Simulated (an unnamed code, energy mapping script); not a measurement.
## KCrBr3 in a distorted perovskite structure: energy mapping under PBEsol+U (3.32 eV) (octahedra turned by 9°)

Aim: the exchange couplings of KCrBr3 in a distorted perovskite structure from the energies of a few collinear orders, and the ordering temperature that they give.

Calculated with the unnamed code; PBEsol with U = 3.32 eV on Cr d, ortho-atomic projectors; plane waves, U on orthogonalised atomic orbitals unless named otherwise, collinear spin, no spin–orbit coupling.

### Step 1. Set-up

It takes space group P4/mbm (No. 127, tetragonal). Conventional cell: a = 7.301 Å, b = 7.301 Å, c = 5.227 Å, α = 90.00°, β = 90.00°, γ = 90.00°. Nearest to K lie 12 Br at 3.40 to 3.97 Å. Nearest to Cr lie 6 Br at 2.61 Å. Br has 2 Cr at 2.61 Å and 4 K at 3.65 Å nearest. Nearest to Br lie 2 Cr at 2.61 Å and 4 K at 3.40 to 3.97 Å. perovskite prototype, lattice guessed from radii. Farther neighbours and most contacts between anions are not listed.

Coordinates:

```cif
data_structure
_symmetry_space_group_name_H-M 'P4/mbm'
_symmetry_Int_Tables_number 127
_cell_length_a 7.3012
_cell_length_b 7.3012
_cell_length_c 5.2271
_cell_angle_alpha 90.000
_cell_angle_beta 90.000
_cell_angle_gamma 90.000
_cell_volume 278.64
loop_
_atom_site_label
_atom_site_type_symbol
_atom_site_symmetry_multiplicity
_atom_site_Wyckoff_symbol
_atom_site_fract_x
_atom_site_fract_y
_atom_site_fract_z
_atom_site_occupancy
K1 K 2 c 0.00000 0.50000 0.50000 1
Cr1 Cr 2 a 0.00000 0.00000 0.00000 1
Br1 Br 2 b 0.00000 0.00000 0.50000 1
Br2 Br 4 g 0.28960 0.21040 0.00000 1
```

This cell was built for the study (perovskite prototype, lattice guessed from radii), not taken from an experiment; the compound need not form in this structure.

The parent cell was relaxed beforehand in the unnamed code under PBEsol with U = 3.15 eV on Cr d, ortho-atomic projectors, from parallel moments.

This cell differs from the relaxed one by: octahedra turned by 9°. The bonds from the magnetic cation to the anions keep their length, so the cell shrinks in the plane.

A Hubbard U penalises fractional filling of the shell. It raises the cost of virtual hops to the neighbours, so couplings that rest on such hops usually weaken.

### Step 2. One set of occupation matrices for all orders

A corrected shell can settle in several orbital fillings. One parallel run, with an occupation width a fifth wider than the orders use, therefore is to supply the occupation matrices. All orders start from them.

The input, input.yaml:

```yaml
crystal:
  lattice:
    - [5.1627340921, 5.1627340921, 0.0]
    - [-5.1627340921, 5.1627340921, 0.0]
    - [0.0, 0.0, 5.227088222]
  atoms:
    - { symbol: K, position: [0.0, 0.5, 0.5] }
    - { symbol: K, position: [0.5, 0.0, 0.5] }
    - { symbol: Cr, position: [0.0, 0.0, 0.0], spin: 3.0 }
    - { symbol: Cr, position: [0.5, 0.5, 0.0], spin: 3.0 }
    - { symbol: Br, position: [0.0, 0.0, 0.5] }
    - { symbol: Br, position: [0.5, 0.5, 0.5] }
    - { symbol: Br, position: [0.28959611, 0.21040389, 0.0] }
    - { symbol: Br, position: [0.71040389, 0.78959611, 0.0] }
    - { symbol: Br, position: [0.21040389, 0.71040389, 0.0] }
    - { symbol: Br, position: [0.78959611, 0.28959611, 0.0] }
magnetization:
  spin_polarized: true
kpoints:
  mp_grid: { grid: [5, 5, 7] }
hamiltonian:
  xc: pbesol
  hubbard:
    sites: [{ species: Cr, l: d, u_eff: 3.32 }]
    projectors: ortho-atomic
scf:
  occupations: { method: fermi_dirac, width: 0.06 }
output:
  eigenvalues: true
```

Launch:

```bash
> dft run input.yaml --threads 4 --pin off --max-ram 8192MiB --backend cpu --events-out ev --progress --plain --runs-dir out
```

Numbers of over 12 decimals in the logs are rounded to 6 here.

What it wrote:

```text
Engine: dft, aarch64-unknown-linux-gnu
Pseudopotentials: kind: paw
Pseudopotential: K, paw, valence charge 9, recommended cutoff 420 eV (normal), K.paw
Pseudopotential: Cr, paw, valence charge 14, recommended cutoff 420 eV (normal), Cr.paw
Pseudopotential: Br, paw, valence charge 7, recommended cutoff 420 eV (normal), Br.paw
Functional definition: PBEsol
  exchange = pbesol_x
  correlation = pbesol_c
Crystal: 10 atoms, lattice volume = 278.644 Å³
Basis set: ecut = 420 eV, 5473 PW (Γ)
Bands: 57, of which v1, the nominal top of the filled ones, is band 44 counted from 1 (43 counted from 0)
Symmetry: 16 space group operations
Space group: P4/mbm (ITA 127), of the structure as read, at distance tolerance 6.5e-5 Å
Magnetic group: BNS 127.387 (UNI 1047), of the structure as read, at distance tolerance 6.5e-5 Å
k-points: 24 of 175
Non-local potential: K, projectors of the file, l = 0: 3, l = 1: 2, l = 2: 2
Non-local potential: Cr, projectors of the file, l = 0: 3, l = 1: 2, l = 2: 3, l = 3: 1
Non-local potential: Br, projectors of the file, l = 0: 2, l = 1: 2, l = 2: 2
PAW form: soft (Blöchl's): semilocal exchange-correlation on the pseudo side does not see the compensation charge
PAW frozen core: K, regenerated for the run's functional, and the local potential with it (the file was generated under x = pbe(κ = 0.804, μ = 0.219515), c = pbe(β = 0.066725))
PAW frozen core: Cr, regenerated for the run's functional, and the local potential with it (the file was generated under x = pbe(κ = 0.804, μ = 0.219515), c = pbe(β = 0.066725))
PAW frozen core: Br, regenerated for the run's functional, and the local potential with it (the file was generated under x = pbe(κ = 0.804, μ = 0.219515), c = pbe(β = 0.066725))
PAW one-centre angular grid: K, 110 points (default); XC on 64 Gauss nodes
PAW one-centre angular grid: Cr, 590 points (default); XC on 64 Gauss nodes
PAW one-centre angular grid: Br, 110 points (default); XC on 64 Gauss nodes
Initial density: superposition of atomic densities (chi_scale 0.1, normalization cell, long waves kept (reshape's long-wave potential 0.00 eV rms))
Starting moments: Σ|m| = 6 μB on 2 of 10 sites
Initial wavefunctions: pseudopotential atomic-orbital guess
Functional: x = pbesol(κ = 0.804, μ = 0.123457), c = pbesol(β = 0.046)
SCF iter   1: F=—  HF=-26157.580229 eV  |F-HF|=—  |Δ(HF+E_count)|=         —  Δρ=4.44e-2 (↑4.44e-2 ↓2.01e-2)  dr2=7.60e0  dr2_m=1.72e0  M=8.000 μB ∫|m|=8.744 μB  β_m=1.00  ethr=3.10e-3  ⟨swp⟩=11.0  Hψ=13594  notcnv=0  defer=21
preconditioner: auto → Kerker (q_TF=auto, 2.251 Å⁻¹)  [metal: Δε(μ)=0.037 eV  Ē_g=10.629 eV  σ=0.060 eV  W_gap=0.15  n_scr=46 (ndim 8)  ℏωp=18.3 eV  f_vac=0.000  D(μ)=1.99/eV (n_scr^D=4)]
[...]
SCF iter  16: F=—  HF=-26156.949654 eV  |F-HF|=—  |Δ(HF+E_count)|=   1.26e-7  Δρ=1.46e-6 (↑1.46e-6 ↓1.44e-6)  dr2=1.15e-7  dr2_m=5.10e-11  M=8.000 μB ∫|m|=8.878 μB  β_m=0.96  ethr=1.16e-9  ⟨swp⟩=2.1  Hψ=3471  notcnv=0  defer=189
SCF iter  17: F=-26156.949654 eV  HF=-26156.949654 eV  |F-HF|=6.22e-9  |Δ(HF+E_count)|=  8.22e-10  Δρ=9.06e-7 (↑9.06e-7 ↓5.78e-7)  dr2=1.33e-8  dr2_m=1.76e-10  M=8.000 μB ∫|m|=8.878 μB  ethr=1.14e-10  ⟨swp⟩=14.9  Hψ=9805  notcnv=0
SCF 1 converged in 17 iterations: F = -26156.949654 eV  dr2 = 1.33e-8
[...]
Symmetry: 8 space group operations
k-points: 36 of 175
[...]
Starting moments: Σ|m| = 6 μB on 2 of 10 sites; this step starts from the density that it was given
[...]
spin=Collinear: Kerker preconditioning applied to the charge; magnetization (m = ρ↑ − ρ↓) channel mixes plain (no charge-response kernel on spin).
[...]
an SCF along what the orbitals of the run's state read of its open shells (or to have them read: on a GPU, or by another smearing), with 8 of the crystal's symmetry operations given up (36 k-points in place of 24), reached no lower state that the run goes on to. This is no proof of a minimum
SCF converged after 17 iterations
Magnetization: 8.0000 μB (48.0000 up, 40.0000 down)
Absolute magnetization: 8.8638 μB (∫|ρ↑−ρ↓|, with the PAW one-centre terms)
Spin contamination: 0.2502 ħ² per cell (⟨S²⟩ above its minimum at these occupations)
Per-site moments (μB) at R_I (Å): [(0.00256517, 1.401921), (0.00256517, 1.401921), (3.703215, 1.078087), (3.703215, 1.078087), (-0.052538, 1.078087), (-0.052538, 1.078087), (-0.056996, 1.078087), (-0.056996, 1.078087), (-0.056996, 1.078087), (-0.056996, 1.078087)]
Free energy (F): -26156.949654 eV
Harris-Foulkes:  -26156.949654 eV  (|F-HF|=6.22e-9)
Internal energy: -26156.928975 eV  (E = F + TS)
E sigma→0 (E₀):  -26156.939315 eV
Entropy (-TS):   -0.020679 eV (-2.068 meV/atom)
Fermi energy:    4.925329 eV
--- Per-component energies (eV) ---
  E_band       = -928.186453
  E_kinetic    = 1993.980565
  E_local      = -7205.499644  (includes V_loc(G=0)·N_el)
  E_nonlocal   = 626.550991
  E_hartree    = 2795.414433
  E_xc         = -2110.332057
  E_vxc        = -1301.341875  (∫ρ·V_xc dr)
  E_hubbard    = 2.464726  (on-site DFT+U / exact-exchange correction)
  E_vhub       = -10.860926  (the Hubbard potential's part of the band-sum identity)
  E_paw        = -17086.368189  (= ΣΔE_a)
  E_vpaw       = -621.840610  (= ΣTr[D̂ρ^β])
  E_aug_tail   = 0.000643  (compensation charges beyond the density's cutoff)
  E_ewald      = -5174.229835
  E_core_change = 1.089391  (= ΣΔE_core)
  E_smearing   = -0.020679  (= −TS)
  E_closure    = -0.000000  (closes the sum)
  Σ components = -26156.949654   (vs F -26156.949654, Δ=0.00e0)
--- Band table (eV; the first three rows and the last of 48) ---
  k-point 0 ↑: bands = [... 40 lower, 3.1644, 3.2318, 3.2318, 3.2589, 3.5496, 3.5496, 3.8411, 3.8917, ... 9 higher]
  k-point 1 ↑: bands = [... 40 lower, 3.1423, 3.2695, 3.2729, 3.2729, 3.5498, 3.5498, 3.8947, 4.2621, ... 9 higher]
  k-point 2 ↑: bands = [... 40 lower, 3.1810, 3.2938, 3.4418, 3.4418, 3.5523, 3.5523, 3.9024, 4.6689, ... 9 higher]
  k-point 23 ↓: bands = [... 40 lower, 8.5587, 8.6703, 9.1990, 9.2171, 9.2248, 9.2655, 9.3874, 9.4557, ... 9 higher]
Occupation matrices written to <dir>
```

Elapsed: 95 s, on 4 threads of Arm Neoverse V1, shared host; peak memory 2.7 GiB; 6.1 min of CPU time.

Numbers from this step:

* final state: ferromagnetic
* electrons in the corrected shells: 4.756, 4.756 e
* largest moment: 3.703 μB

### Step 3. Parallel start in cell A (10 atoms)

Each cell gets its own parallel run on the same mesh, so that most of the mesh error cancels in the differences.

This run holds the same structure in another cell (a 7.301 → 5.227 Å, c 5.227 → 7.301 Å).

The input, input.yaml:

```yaml
crystal:
  lattice:
    - [0.0, 0.0, 5.227088222]
    - [5.1627340921, 5.1627340921, 0.0]
    - [-5.1627340921, 5.1627340921, 0.0]
  atoms:
    - { symbol: K, position: [0.5, 0.0, 0.5] }
    - { symbol: K, position: [0.5, 0.5, 0.0] }
    - { symbol: Cr, position: [0.0, 0.0, 0.0], spin: 3.0 }
    - { symbol: Cr, position: [0.0, 0.5, 0.5], spin: 3.0 }
    - { symbol: Br, position: [0.5, 0.0, 0.0] }
    - { symbol: Br, position: [0.5, 0.5, 0.5] }
    - { symbol: Br, position: [0.0, 0.28959611, 0.21040389] }
    - { symbol: Br, position: [0.0, 0.71040389, 0.78959611] }
    - { symbol: Br, position: [0.0, 0.21040389, 0.71040389] }
    - { symbol: Br, position: [0.0, 0.78959611, 0.28959611] }
magnetization:
  spin_polarized: true
kpoints:
  mp_grid: { grid: [7, 5, 5] }
hamiltonian:
  xc: pbesol
  hubbard:
    sites:
      - { species: Cr, l: d, u_eff: 3.32 }
      - { site: 2, l: d, u_eff: 3.32, starting_ns: [{ spin: up, occupation_matrix: cr3_major }, { spin: down, occupation_matrix: cr3_minor }] }
      - { site: 3, l: d, u_eff: 3.32, starting_ns: [{ spin: up, occupation_matrix: cr4_major }, { spin: down, occupation_matrix: cr4_minor }] }
    projectors: ortho-atomic
    occupation_matrices:
      cr3_major:
        matrix:
          - [0.714, 0.0, 0.0, 0.0, 0.0]
          - [0.0, 0.994, 0.0, 0.0, 0.0]
          - [0.0, 0.0, 0.994, 0.0, 0.0]
          - [0.0, 0.0, 0.0, 0.744, 0.087]
          - [0.0, 0.0, 0.0, 0.087, 0.963]
      cr3_minor:
        matrix:
          - [0.116, 0.0, 0.0, 0.0, 0.0]
          - [0.0, 0.038, 0.0, 0.0, 0.0]
          - [0.0, 0.0, 0.038, 0.0, 0.0]
          - [0.0, 0.0, 0.0, 0.111, -0.02]
          - [0.0, 0.0, 0.0, -0.02, 0.043]
      cr4_major:
        matrix:
          - [0.714, 0.0, 0.0, 0.0, 0.0]
          - [0.0, 0.994, 0.0, 0.0, 0.0]
          - [0.0, 0.0, 0.994, 0.0, 0.0]
          - [0.0, 0.0, 0.0, 0.744, -0.087]
          - [0.0, 0.0, 0.0, -0.087, 0.963]
      cr4_minor:
        matrix:
          - [0.116, 0.0, 0.0, 0.0, 0.0]
          - [0.0, 0.038, 0.0, 0.0, 0.0]
          - [0.0, 0.0, 0.038, 0.0, 0.0]
          - [0.0, 0.0, 0.0, 0.111, 0.02]
          - [0.0, 0.0, 0.0, 0.02, 0.043]
scf:
  occupations: { method: fermi_dirac, width: 0.05 }
output:
  eigenvalues: true
```

What it wrote:

```text
[...]
Crystal: 10 atoms, lattice volume = 278.644 Å³
Basis set: ecut = 420 eV, 5473 PW (Γ)
Bands: 57, of which v1, the nominal top of the filled ones, is band 44 counted from 1 (43 counted from 0)
Symmetry: 16 space group operations
[...]
k-points: 24 of 175
[...]
Starting moments: Σ|m| = 6 μB on 2 of 10 sites
[...]
SCF iter   1: F=—  HF=-26158.096809 eV  |F-HF|=—  |Δ(HF+E_count)|=         —  Δρ=4.25e-2 (↑4.25e-2 ↓2.07e-2)  dr2=6.63e0  dr2_m=1.71e0  M=8.000 μB ∫|m|=8.742 μB  β_m=1.00  ethr=3.10e-3  ⟨swp⟩=11.3  Hψ=13727  notcnv=0  defer=18
[...]
SCF iter   7: F=—  HF=-26156.928611 eV  |F-HF|=—  |Δ(HF+E_count)|=   2.48e-2  Δρ=3.87e-4 (↑3.87e-4 ↓3.24e-4)  dr2=1.76e-3  dr2_m=1.86e-5  M=8.000 μB ∫|m|=8.871 μB  β_m=0.30  ethr=1.21e-5  ⟨swp⟩=2.0  Hψ=4706  notcnv=0  defer=193
[...]
spin-set hold released at iteration 7 (site moments contracting): the magnetisation degrees of freedom join the quasi-Newton model from the next iteration; the mixer history was flushed
SCF iter   8: F=—  HF=-26156.937407 eV  |F-HF|=—  |Δ(HF+E_count)|=   8.80e-3  Δρ=2.71e-4 (↑2.71e-4 ↓2.60e-4)  dr2=1.20e-3  dr2_m=5.48e-6  M=8.000 μB ∫|m|=8.874 μB  β_m=0.65  ethr=2.00e-6  ⟨swp⟩=1.5  Hψ=2983  notcnv=0  defer=193
[...]
SCF iter  14: F=-26156.946424 eV  HF=-26156.946424 eV  |F-HF|=8.83e-9  |Δ(HF+E_count)|=   8.59e-8  Δρ=2.13e-6 (↑2.13e-6 ↓1.40e-6)  dr2=5.39e-8  dr2_m=7.88e-10  M=8.000 μB ∫|m|=8.878 μB  ethr=1.14e-10  ⟨swp⟩=15.6  Hψ=10448  notcnv=0
SCF 1 converged in 14 iterations: F = -26156.946424 eV  dr2 = 5.39e-8
[...]
SCF converged after 14 iterations
Magnetization: 8.0000 μB (48.0000 up, 40.0000 down)
Absolute magnetization: 8.8639 μB (∫|ρ↑−ρ↓|, with the PAW one-centre terms)
[...]
Per-site moments (μB) at R_I (Å): [(0.00256778, 1.401921), (0.00256778, 1.401921), (3.703221, 1.078087), (3.703221, 1.078087), (-0.052602, 1.078087), (-0.052602, 1.078087), (-0.056950, 1.078087), (-0.056950, 1.078087), (-0.056950, 1.078087), (-0.056950, 1.078087)]
Free energy (F): -26156.946424 eV
[...]
Internal energy: -26156.931372 eV  (E = F + TS)
E sigma→0 (E₀):  -26156.938898 eV
Entropy (-TS):   -0.015052 eV (-1.505 meV/atom)
Fermi energy:    4.924727 eV
[...]
--- Specified on-site occupations, and those of the state reported ---
  electrons in the specified blocks: 9.5100 specified, 9.5124 found
  site 2 (l=d) ↑: largest change of an orbital's occupation 0.0012; electrons 4.4090 specified, 4.4094 found; spectral distance 0.0011
[...]
site 3 (l=d) ↓: largest change of an orbital's occupation 0.0005; electrons 0.3460 specified, 0.3468 found; spectral distance 0.0007
[...]
--- Band table (eV; the first three rows and the last of 48) ---
  k-point 0 ↑: bands = [... 40 lower, 3.1642, 3.2318, 3.2318, 3.2593, 3.5495, 3.5495, 3.8434, 3.8896, ... 9 higher]
  k-point 1 ↑: bands = [... 40 lower, 3.0374, 3.2121, 3.2194, 3.3824, 3.5043, 3.5203, 3.8899, 4.0065, ... 9 higher]
  k-point 2 ↑: bands = [... 40 lower, 3.1568, 3.2390, 3.3180, 3.3283, 3.3745, 3.4389, 3.9429, 3.9825, ... 9 higher]
  k-point 23 ↓: bands = [... 40 lower, 8.5595, 8.6711, 9.1997, 9.2169, 9.2249, 9.2666, 9.3871, 9.4554, ... 9 higher]
Occupation matrices written to <dir>
```

Elapsed: 20 s, on 4 threads; peak memory 1.2 GiB.

Spin moment in the sphere by atom:

```
atom  spin moment in the sphere (μB)
  K1                            0.00
  K2                            0.00
 Cr3                            3.70
 Cr4                            3.70
 Br5                           -0.05
 Br6                           -0.05
 Br7                           -0.06
 Br8                           -0.06
 Br9                           -0.06
Br10                           -0.06
```

The run ends ferromagnetic.

(Part 1 of 2 ends here.)

[Logs and program files are shortened in this print: banners, set-up blocks, solver, clock and traceback lines can be left out without a mark of their own.]

[Logs are printed without paths, hosts, clocks, repeated set-up lines and the standing remarks that a program may print on its own settings, such as how far it seeks lower states.]

[Hosts, paths, dates, database ids (printed as entryN), source tags and the programs' standing remarks are cut or masked in the printed files.]

[Where a cell is said to come from a database of computed structures, the database is the Materials Project.]
